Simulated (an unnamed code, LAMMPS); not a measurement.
# Site preference of a vacancy of Ge in amorphous 29Ga2O3-71GeO2 (mol %) (86 atoms), part 2 of 3

At which site of amorphous 29Ga2O3-71GeO2 (mol %) (86 atoms) does a vacancy of Ge cost least, and what about the site decides it?

unnamed code; Kohn-Sham DFT, revPBE, PAW (set soft_2), plane waves.

The cell: 14 Ga, 17 Ge and 55 O. The quench rate of 100 K/ps far exceeds what a furnace or splat quench reaches. The network of bonds at the start is that of the classical potential that made the cell. Sampling is at Γ alone, for a cell whose shortest periodic width is 11 Å.

So far. Step 2 (Single point at the start): The r.m.s. force at the start is 0.99 eV/Å. Step 3 (Relaxation): The relaxation converged after 21 steps, 8.81 eV below its start, with a largest force component of 0.044 eV/Å.

**4. Single point at the relaxed geometry**

One more single point at the end of the walk gives the fuller output and checks the residual forces.

The input, input.yaml:

```yaml
crystal:
  lattice:
    - [11.14215, 0.0, 0.0]
    - [0.0, 11.14215, 0.0]
    - [0.0, 0.0, 11.14215]
  atoms:
    - { symbol: Ga, position: [0.945, 0.81741, 0.51153] }
    - { symbol: Ga, position: [0.81388, 0.40752, 0.89677] }
    - { symbol: Ga, position: [0.32136, 0.84174, 0.79558] }
    - { symbol: Ga, position: [0.87758, 0.86703, 0.75536] }
    - { symbol: Ga, position: [0.20021, 0.60683, 0.90852] }
    - { symbol: Ga, position: [0.08929, 0.97733, 0.24632] }
    [... 74 atom lines left out ...]
    - { symbol: O, position: [0.96666, 0.95205, 0.62495] }
    - { symbol: O, position: [0.01217, 0.93018, 0.10581] }
    - { symbol: O, position: [0.03905, 0.13558, 0.28481] }
    - { symbol: O, position: [0.01305, 0.68762, 0.1425] }
    - { symbol: O, position: [0.66798, 0.82671, 0.26647] }
    - { symbol: O, position: [0.7272, 0.30552, 0.78257] }
kpoints:
  mp_grid: { grid: [1, 1, 1] }
hamiltonian:
  xc: revpbe
scf:
  occupations: { method: gaussian, width: 0.05 }
output:
  forces: true
  stress: true
  populations: true
  dos:
    method: { smearing: { sigma: 0.1 } }
    de: 0.1
    projected: { site_lists: { Ga: [Ga], Ge: [Ge], O: [O] } }
  eigenvalues: true
  write_density: true
  write_potential: true
  volumetric_format: npy
```

Run with:

```
$ dft run input.yaml --threads 4 --pin off --max-ram 8192MiB --backend cpu --events-out ev --progress --plain --runs-dir out
```

Numbers of over 12 decimals in the logs are rounded to 6 here.

Output:

```text
[...]
Crystal: 86 atoms, lattice volume = 1383.270 Å³
Basis set: ecut = 420 eV, 27081 PW (Γ), exchange–correlation on 150×150×150 points (8 copies of the dense FFT grid, shifted against one another)
Bands: 461, of which v1, the nominal top of the filled ones, is band 375 counted from 1 (374 counted from 0)
Symmetry: 1 space group operations
[...]
k-points: 1
[...]
SCF iter   1: F=—  HF=-157381.471448 eV  |F-HF|=—  |Δ(HF+E_count)|=         —  Δρ=4.12e-3  dr2=2.39e-1  ethr=1.77e-3  ⟨swp⟩=6.0  Hψ=1726  notcnv=0  defer=38
[...]
SCF iter  10: F=-157381.415162 eV  HF=-157381.415162 eV  |F-HF|=1.01e-7  |Δ(HF+E_count)|=   3.16e-7  Δρ=1.64e-6  dr2=3.96e-8  ethr=1.33e-11  ⟨swp⟩=15.0  Hψ=3468  notcnv=0
SCF 1 converged in 10 iterations: F = -157381.415162 eV  dr2 = 3.96e-8
[...]
WARN: The input density's exchange-correlation potential varies sharply where the density is thin. Do not read a vacuum level from v_tot or v_xc, or from such a field of the output density. On a cell that repeats whose density bears no net charge and no dipole along the vacuum's axis use v_es (v_loc + v_h of the components); [...]
SCF converged after 10 iterations
Free energy (F): -157381.415162 eV
[...]
Internal energy: -157381.415162 eV  (E = F + TS)
E sigma→0 (E₀):  -157381.415162 eV
Fermi energy:    3.876213 eV
[...]
--- Forces (eV/Å), atoms counted from 1 ---
  atom   1  Ga     0.01117632     0.00898170     0.03200926
  atom   2  Ga     0.01200330    -0.00349984    -0.00841026
  atom   3  Ga    -0.02325160     0.01880734    -0.00407450
  atom   4  Ga     0.04017212    -0.00895707    -0.00997238
  atom   5  Ga     0.00941224     0.02319394     0.02393117
  atom   6  Ga     0.01529257     0.00449066    -0.03887180
  atom   7  Ga    -0.02263068    -0.00755518    -0.03408093
  atom   8  Ga    -0.04372306     0.03846285     0.02819140
  atom   9  Ga    -0.01513921     0.02431683    -0.00275541
  atom  10  Ga     0.00699533    -0.02622173    -0.01307777
  atom  11  Ga    -0.03693063     0.00493939    -0.00736213
  atom  12  Ga     0.04156224    -0.01567894     0.00528784
  atom  13  Ga     0.01708070     0.00607948    -0.00789525
  atom  14  Ga    -0.01410596    -0.00876263    -0.01227866
[...]
atom  85  O      0.00487549    -0.03878929     0.00749536
  atom  86  O     -0.00956077    -0.00148453    -0.01016634
  max |Σ_I F_I| component: 6.80e-5 eV/Å
--- Stress (GPa, compression-positive) ---
       -2.621110       0.674317       1.125937
        0.674317      -2.965066      -0.230683
        1.125937      -0.230683      -2.135721
  P = ⅓ Tr σ = -2.5740 GPa (-25.740 kbar)
--- Band table (eV) ---
[...]
--- Löwdin populations: 86 sites ---
  site symbol       q [e]
     0     Ga     11.9060
     1     Ga     11.9065
     2     Ga     11.8981
[...]
85      O      6.6748
  spilling = 0.004509 (of n_electrons = 750.000000)
```

Elapsed: 24 s, on 4 threads of Arm Neoverse V2, shared host; peak memory 2 GiB.

The program notes that the exchange-correlation potential is rough where the density is thin.

The run gave:

| Property | Result |
| --- | --- |
| free energy | -157381.4152 eV |
| free energy per atom | -1830.0165 eV/atom |
| SCF cycles | 10 |
| pressure | -2.574 GPa |
| r.m.s. force component | 0.01654 eV/Å |
| longest force | 0.0647 eV/Å |
| Fermi energy | 3.876 eV |
| gap (highest filled to lowest empty level) | 1.609 eV |
| spilling of the projection | 0.004509 |

**5. Vacancy of Ge, site Ge18**

The site has 4 bonded neighbours (O4) at 1.82 Å on average, by cutoffs that count no bonds between two metal atoms or like ions. The change is made in the relaxed cell and the atoms are relaxed again, with spin allowed.

The input, input.yaml:

```yaml
crystal:
  lattice:
    - [11.14215, 0.0, 0.0]
    - [0.0, 11.14215, 0.0]
    - [0.0, 0.0, 11.14215]
  atoms:
    [... atom lines 1 to 14 left out ...]
    - { symbol: Ge, position: [0.73702, 0.42766, 0.19231] }
    - { symbol: Ge, position: [0.70676, 0.7015, 0.35193] }
    - { symbol: Ge, position: [0.5561, 0.56504, 0.56629] }
    - { symbol: Ge, position: [0.68257, 0.09766, 0.48628] }
    - { symbol: Ge, position: [0.5382, 0.23429, 0.1047] }
    - { symbol: Ge, position: [0.16044, 0.25503, 0.30003] }
    - { symbol: Ge, position: [0.05927, 0.23808, 0.85798] }
    [... atom lines 22 to 85 left out ...]
magnetization:
  spin_polarized: true
kpoints:
  mp_grid: { grid: [1, 1, 1] }
hamiltonian:
  xc: revpbe
scf:
  occupations: { method: fermi_dirac, width: 0.025 }
  lower_state_search: "off"
output:
  forces: true
  eigenvalues: true
relax:
  f_tol: 0.05
  max_steps: 90
```

Output:

```text
[...]
Crystal: 85 atoms, lattice volume = 1383.270 Å³
Basis set: ecut = 420 eV, 27081 PW (Γ), exchange–correlation on 150×150×150 points (8 copies of the dense FFT grid, shifted against one another)
Bands: 455, of which v1, the nominal top of the filled ones, is band 368 counted from 1 (367 counted from 0)
Symmetry: 1 space group operations
[...]
k-points: 1
[...]
Starting moments: Σ|m| = 2.4 μB on 4 of 85 sites
[...]
SCF iter   1: F=—  HF=-153097.617756 eV  |F-HF|=—  |Δ(HF+E_count)|=         —  Δρ=5.18e-2 (↑4.82e-2 ↓5.18e-2)  dr2=1.18e2  dr2_m=1.23e0  M=2.008 μB ∫|m|=2.493 μB  β_m=0.30  ethr=3.10e-3  ⟨swp⟩=6.0  Hψ=3404  notcnv=0  defer=46
[...]
spin=Collinear: Resta preconditioning applied to the charge; magnetization (m = ρ↑ − ρ↓) channel mixes plain (no charge-response kernel on spin).
SCF iter   2: F=—  HF=-153083.339294 eV  |F-HF|=—  |Δ(HF+E_count)|=    1.43e1  Δρ=4.52e-2 (↑3.39e-2 ↓4.52e-2)  dr2=8.33e1  dr2_m=1.16e0  M=2.006 μB ∫|m|=2.297 μB  β_m=0.30  ethr=3.10e-3  ⟨swp⟩=3.0  Hψ=1642  notcnv=0  defer=160
SCF iter   3: F=—  HF=-153080.560300 eV  |F-HF|=—  |Δ(HF+E_count)|=    2.78e0  Δρ=3.69e-2 (↑3.59e-2 ↓3.69e-2)  dr2=9.22e1  dr2_m=7.86e-1  M=0.018 μB ∫|m|=0.680 μB  β_m=0.30  ethr=3.10e-3  ⟨swp⟩=3.0  Hψ=1646  notcnv=0  defer=160
[...]
SCF iter  13: F=—  HF=-153072.012318 eV  |F-HF|=—  |Δ(HF+E_count)|=   6.33e-2  Δρ=5.84e-3 (↑2.71e-3 ↓5.84e-3)  dr2=9.47e-1  dr2_m=9.84e-2  M=4.000 μB ∫|m|=4.246 μB  β_m=0.30  ethr=2.27e-4  ⟨swp⟩=2.0  Hψ=917  notcnv=0  defer=157
[...]
spin-set hold released at iteration 13 (site moments contracting): the magnetisation degrees of freedom join the quasi-Newton model from the next iteration; the mixer history was flushed
SCF iter  14: F=—  HF=-153072.201026 eV  |F-HF|=—  |Δ(HF+E_count)|=   1.89e-1  Δρ=1.32e-2 (↑1.87e-3 ↓1.32e-2)  dr2=3.93e0  dr2_m=5.59e-1  M=4.000 μB ∫|m|=4.287 μB  β_m=0.14  ethr=1.29e-4  ⟨swp⟩=3.0  Hψ=1437  notcnv=0  defer=157  recentre
SCF iter  15: F=—  HF=-153071.995146 eV  |F-HF|=—  |Δ(HF+E_count)|=   2.06e-1  Δρ=3.20e-3 (↑2.21e-3 ↓3.20e-3)  dr2=1.40e-1  dr2_m=6.11e-2  M=4.000 μB ∫|m|=4.251 μB  β_m=0.28  ethr=1.29e-4  ⟨swp⟩=3.0  Hψ=1255  notcnv=0  defer=157
[...]
SCF iter  29: F=—  HF=-153072.033605 eV  |F-HF|=—  |Δ(HF+E_count)|=   4.80e-6  Δρ=8.66e-5 (↑1.63e-5 ↓8.66e-5)  dr2=1.31e-4  dr2_m=2.57e-5  M=3.996 μB ∫|m|=4.316 μB  β_m=0.49  ethr=2.51e-8  ⟨swp⟩=2.0  Hψ=1240  notcnv=0  defer=157
SCF iter  30: F=-153072.033600 eV  HF=-153072.033608 eV  |F-HF|=8.01e-6  |Δ(HF+E_count)|=   2.97e-6  Δρ=2.47e-5 (↑7.43e-6 ↓2.47e-5)  dr2=1.16e-5  dr2_m=2.30e-6  M=3.996 μB ∫|m|=4.316 μB  ethr=8.49e-9  ⟨swp⟩=9.5  Hψ=3957  notcnv=0
SCF 1 converged in 30 iterations: F = -153072.033600 eV  dr2 = 1.16e-5
[...]
relax step   1: F+E_penalty+E_count = -153072.03359989 eV  Δ(F+E_penalty+E_count) = +0.000e0 eV  max|allowed force component| = 1.179e0 eV/Å  Δτ_max = 0.0000 Å  (30 SCF iters, dr2 threshold 6.25e-5 eV, accepted)
[... from here on, the SCF cycles and remarks between the steps are left out ...]
relax step   2: F+E_penalty+E_count = -153072.42096487 eV  Δ(F+E_penalty+E_count) = -3.874e-1 eV  max|allowed force component| = 1.003e0 eV/Å  Δτ_max = 0.1945 Å  (18 SCF iters, dr2 threshold 8.69e-5 eV, accepted)
relax step   3: F+E_penalty+E_count = -153072.78321931 eV  Δ(F+E_penalty+E_count) = -3.623e-1 eV  max|allowed force component| = 5.044e-1 eV/Å  Δτ_max = 0.1952 Å  (16 SCF iters, dr2 threshold 6.29e-5 eV, accepted)
relax step   4: F+E_penalty+E_count = -153072.97815758 eV  Δ(F+E_penalty+E_count) = -1.949e-1 eV  max|allowed force component| = 3.459e-1 eV/Å  Δτ_max = 0.1974 Å  (15 SCF iters, dr2 threshold 6.43e-5 eV, accepted)
relax step   5: F+E_penalty+E_count = -153073.08842316 eV  Δ(F+E_penalty+E_count) = -1.103e-1 eV  max|allowed force component| = 4.139e-1 eV/Å  Δτ_max = 0.1893 Å  (17 SCF iters, dr2 threshold 3.02e-5 eV, accepted)
relax step   6: F+E_penalty+E_count = -153073.16216483 eV  Δ(F+E_penalty+E_count) = -7.374e-2 eV  max|allowed force component| = 2.415e-1 eV/Å  Δτ_max = 0.0694 Å  (12 SCF iters, dr2 threshold 8.05e-5 eV, accepted)
relax step   7: F+E_penalty+E_count = -153073.20570831 eV  Δ(F+E_penalty+E_count) = -4.354e-2 eV  max|allowed force component| = 3.835e-1 eV/Å  Δτ_max = 0.2000 Å  (17 SCF iters, dr2 threshold 1.99e-5 eV, accepted)
relax step   8: F+E_penalty+E_count = -153073.24135172 eV  Δ(F+E_penalty+E_count) = -3.564e-2 eV  max|allowed force component| = 1.809e-1 eV/Å  Δτ_max = 0.0511 Å  (10 SCF iters, dr2 threshold 5.01e-5 eV, accepted)
relax step   9: F+E_penalty+E_count = -153073.23157152 eV  Δ(F+E_penalty+E_count) = +9.780e-3 eV  max|allowed force component| = 3.659e-1 eV/Å  Δτ_max = 0.2000 Å  (19 SCF iters, dr2 threshold 7.28e-6 eV, rejected (line search))
relax step  10: F+E_penalty+E_count = -153073.26820139 eV  Δ(F+E_penalty+E_count) = -2.685e-2 eV  max|allowed force component| = 8.188e-2 eV/Å  Δτ_max = 0.0975 Å  (24 SCF iters, accepted)
relax step  11: F+E_penalty+E_count = -153073.27384872 eV  Δ(F+E_penalty+E_count) = -5.647e-3 eV  max|allowed force component| = 8.678e-2 eV/Å  Δτ_max = 0.0674 Å  (21 SCF iters, accepted)
relax step  12: F+E_penalty+E_count = -153073.28001542 eV  Δ(F+E_penalty+E_count) = -6.167e-3 eV  max|allowed force component| = 1.165e-1 eV/Å  Δτ_max = 0.0416 Å  (20 SCF iters, accepted)
relax step  13: F+E_penalty+E_count = -153073.31276447 eV  Δ(F+E_penalty+E_count) = -3.275e-2 eV  max|allowed force component| = 2.406e-1 eV/Å  Δτ_max = 0.1932 Å  (17 SCF iters, dr2 threshold 1.36e-5 eV, accepted)
relax step  14: F+E_penalty+E_count = -153073.32349961 eV  Δ(F+E_penalty+E_count) = -1.074e-2 eV  max|allowed force component| = 3.143e-1 eV/Å  Δτ_max = 0.1942 Å  (16 SCF iters, dr2 threshold 5.79e-5 eV, accepted)
relax step  15: F+E_penalty+E_count = -153073.35275674 eV  Δ(F+E_penalty+E_count) = -2.926e-2 eV  max|allowed force component| = 3.670e-1 eV/Å  Δτ_max = 0.2000 Å  (20 SCF iters, dr2 threshold 9.88e-5 eV, accepted)
relax step  16: F+E_penalty+E_count = -153073.38605550 eV  Δ(F+E_penalty+E_count) = -3.330e-2 eV  max|allowed force component| = 1.213e-1 eV/Å  Δτ_max = 0.0786 Å  (12 SCF iters, dr2 threshold 1.00e-4 eV, accepted)
relax step  17: F+E_penalty+E_count = -153073.18189313 eV  Δ(F+E_penalty+E_count) = +2.042e-1 eV  max|allowed force component| = 7.738e-1 eV/Å  Δτ_max = 0.2000 Å  (22 SCF iters, rejected (line search))
relax step  18: F+E_penalty+E_count = -153073.40115055 eV  Δ(F+E_penalty+E_count) = -1.510e-2 eV  max|allowed force component| = 6.827e-2 eV/Å  Δτ_max = 0.0464 Å  (22 SCF iters, accepted)
relax step  19: F+E_penalty+E_count = -153073.40482768 eV  Δ(F+E_penalty+E_count) = -3.677e-3 eV  max|allowed force component| = 7.789e-2 eV/Å  Δτ_max = 0.0523 Å  (20 SCF iters, accepted)
relax step  20: F+E_penalty+E_count = -153073.40718243 eV  Δ(F+E_penalty+E_count) = -2.355e-3 eV  max|allowed force component| = 3.309e-2 eV/Å  Δτ_max = 0.0163 Å  (16 SCF iters, accepted)
SCF converged after 16 iterations
Magnetization: 3.9955 μB (369.9978 up, 366.0022 down)
Absolute magnetization: 4.4055 μB (∫|ρ↑−ρ↓|, with the PAW one-centre terms)
[...]
Per-site moments (μB) at R_I (Å): [(9.646123986787293e-7, 0.743368), (0.000130969, 0.738285), (-0.00171578, 0.777422), (0.000354161, 0.754582), (0.000574108, 0.753456), [...]
Free energy (F): -153073.407182 eV
[...]
Internal energy: -153073.381355 eV  (E = F + TS)
E sigma→0 (E₀):  -153073.394269 eV
Entropy (-TS):   -0.025827 eV (-0.304 meV/atom)
Fermi energy:    2.704118 eV
[...]
Σ components = -153073.407182   (vs F -153073.407182, Δ=0.00e0)
--- Forces (eV/Å), atoms counted from 1 ---
  atom   1  Ga    -0.00531520    -0.00942531    -0.00198756
  atom   2  Ga    -0.00369877    -0.00691780    -0.00966067
  atom   3  Ga    -0.00653793    -0.00294159     0.00278975
  atom   4  Ga     0.00206555    -0.00643034     0.01989505
[...]
atom  85  O      0.00669736     0.00709626    -0.00535658
  max |Σ_I F_I| component: 3.56e-5 eV/Å
--- Band table (eV) ---
[...]
--- Relaxed structure (20 steps of the walk, 18 accepted, 0 SCFs on fresh bases) ---
  F+E_penalty+E_count = -153073.40718243 eV   max|allowed force component| = 3.309e-2 eV/Å
  atoms:
    - { symbol: Ga, position: [0.948562, 0.818476, 0.505691] }
    - { symbol: Ga, position: [0.814341, 0.407738, 0.904768] }
    - { symbol: Ga, position: [0.326464, 0.829969, 0.795933] }
    - { symbol: Ga, position: [0.877194, 0.867536, 0.747071] }
[...]
- { symbol: O, position: [0.724506, 0.316643, 0.783813] }
```

Wall time 18 min (4 threads); peak memory 3.3 GiB.

The relaxation converged after 20 steps, 1.37 eV below its start, with a largest force component of 0.033 eV/Å.

The surroundings of the place of the removed atom, after relaxation: 11 atoms, nearest first, with positions taken from that point. Atoms keep their numbers of the cell before the removal, where the removed atom was number 18.

| atom | x | y | z | distance (Å) | bonds | moment (μB) |
| --- | --- | --- | --- | --- | --- | --- |
| O84 | -0.02 | -1.02 | 1.56 | 1.87 | 1 | 0.72 |
| O80 | -1.12 | 0.94 | -1.38 | 2.01 | 2 | 0.35 |
| O43 | 2.27 | -0.31 | -0.81 | 2.43 | 2 | 0.67 |
| O82 | -1.36 | 1.53 | 1.39 | 2.48 | 2 | 0.50 |
| Ga12 | -1.65 | 2.48 | -0.36 | 3.00 | 5 | 0.00 |
| O41 | 0.15 | -2.39 | -1.87 | 3.04 | 2 | 0.19 |
| Ga6 | 0.17 | 1.90 | 2.38 | 3.05 | 4 | 0.00 |
| O34 | 1.86 | 1.76 | 1.66 | 3.05 | 2 | 0.00 |
| Ga5 | 1.88 | -2.12 | -1.37 | 3.15 | 4 | 0.00 |
| O33 | 1.55 | 1.38 | -2.73 | 3.43 | 2 | 0.11 |
| Ge28 | 0.69 | -1.04 | 3.21 | 3.44 | 4 | 0.00 |

The column of bonds counts only the pairs O-Ge within 2.27 Å, O-Ga within 2.48 Å; other neighbours, such as metal atoms beside each other in a compound, aren't counted, and periodic images can show an atom twice.

The largest move is 1.10 Å, by O82.

(Continued in part 3 of 3.)

[Logs are printed without paths, hosts, clocks, repeated set-up lines and the standing remarks that a program may print on its own settings, such as how far it seeks lower states.]

[Hosts, paths, dates, database ids (printed as entryN), source tags and the programs' standing remarks are cut or masked in the printed files.]
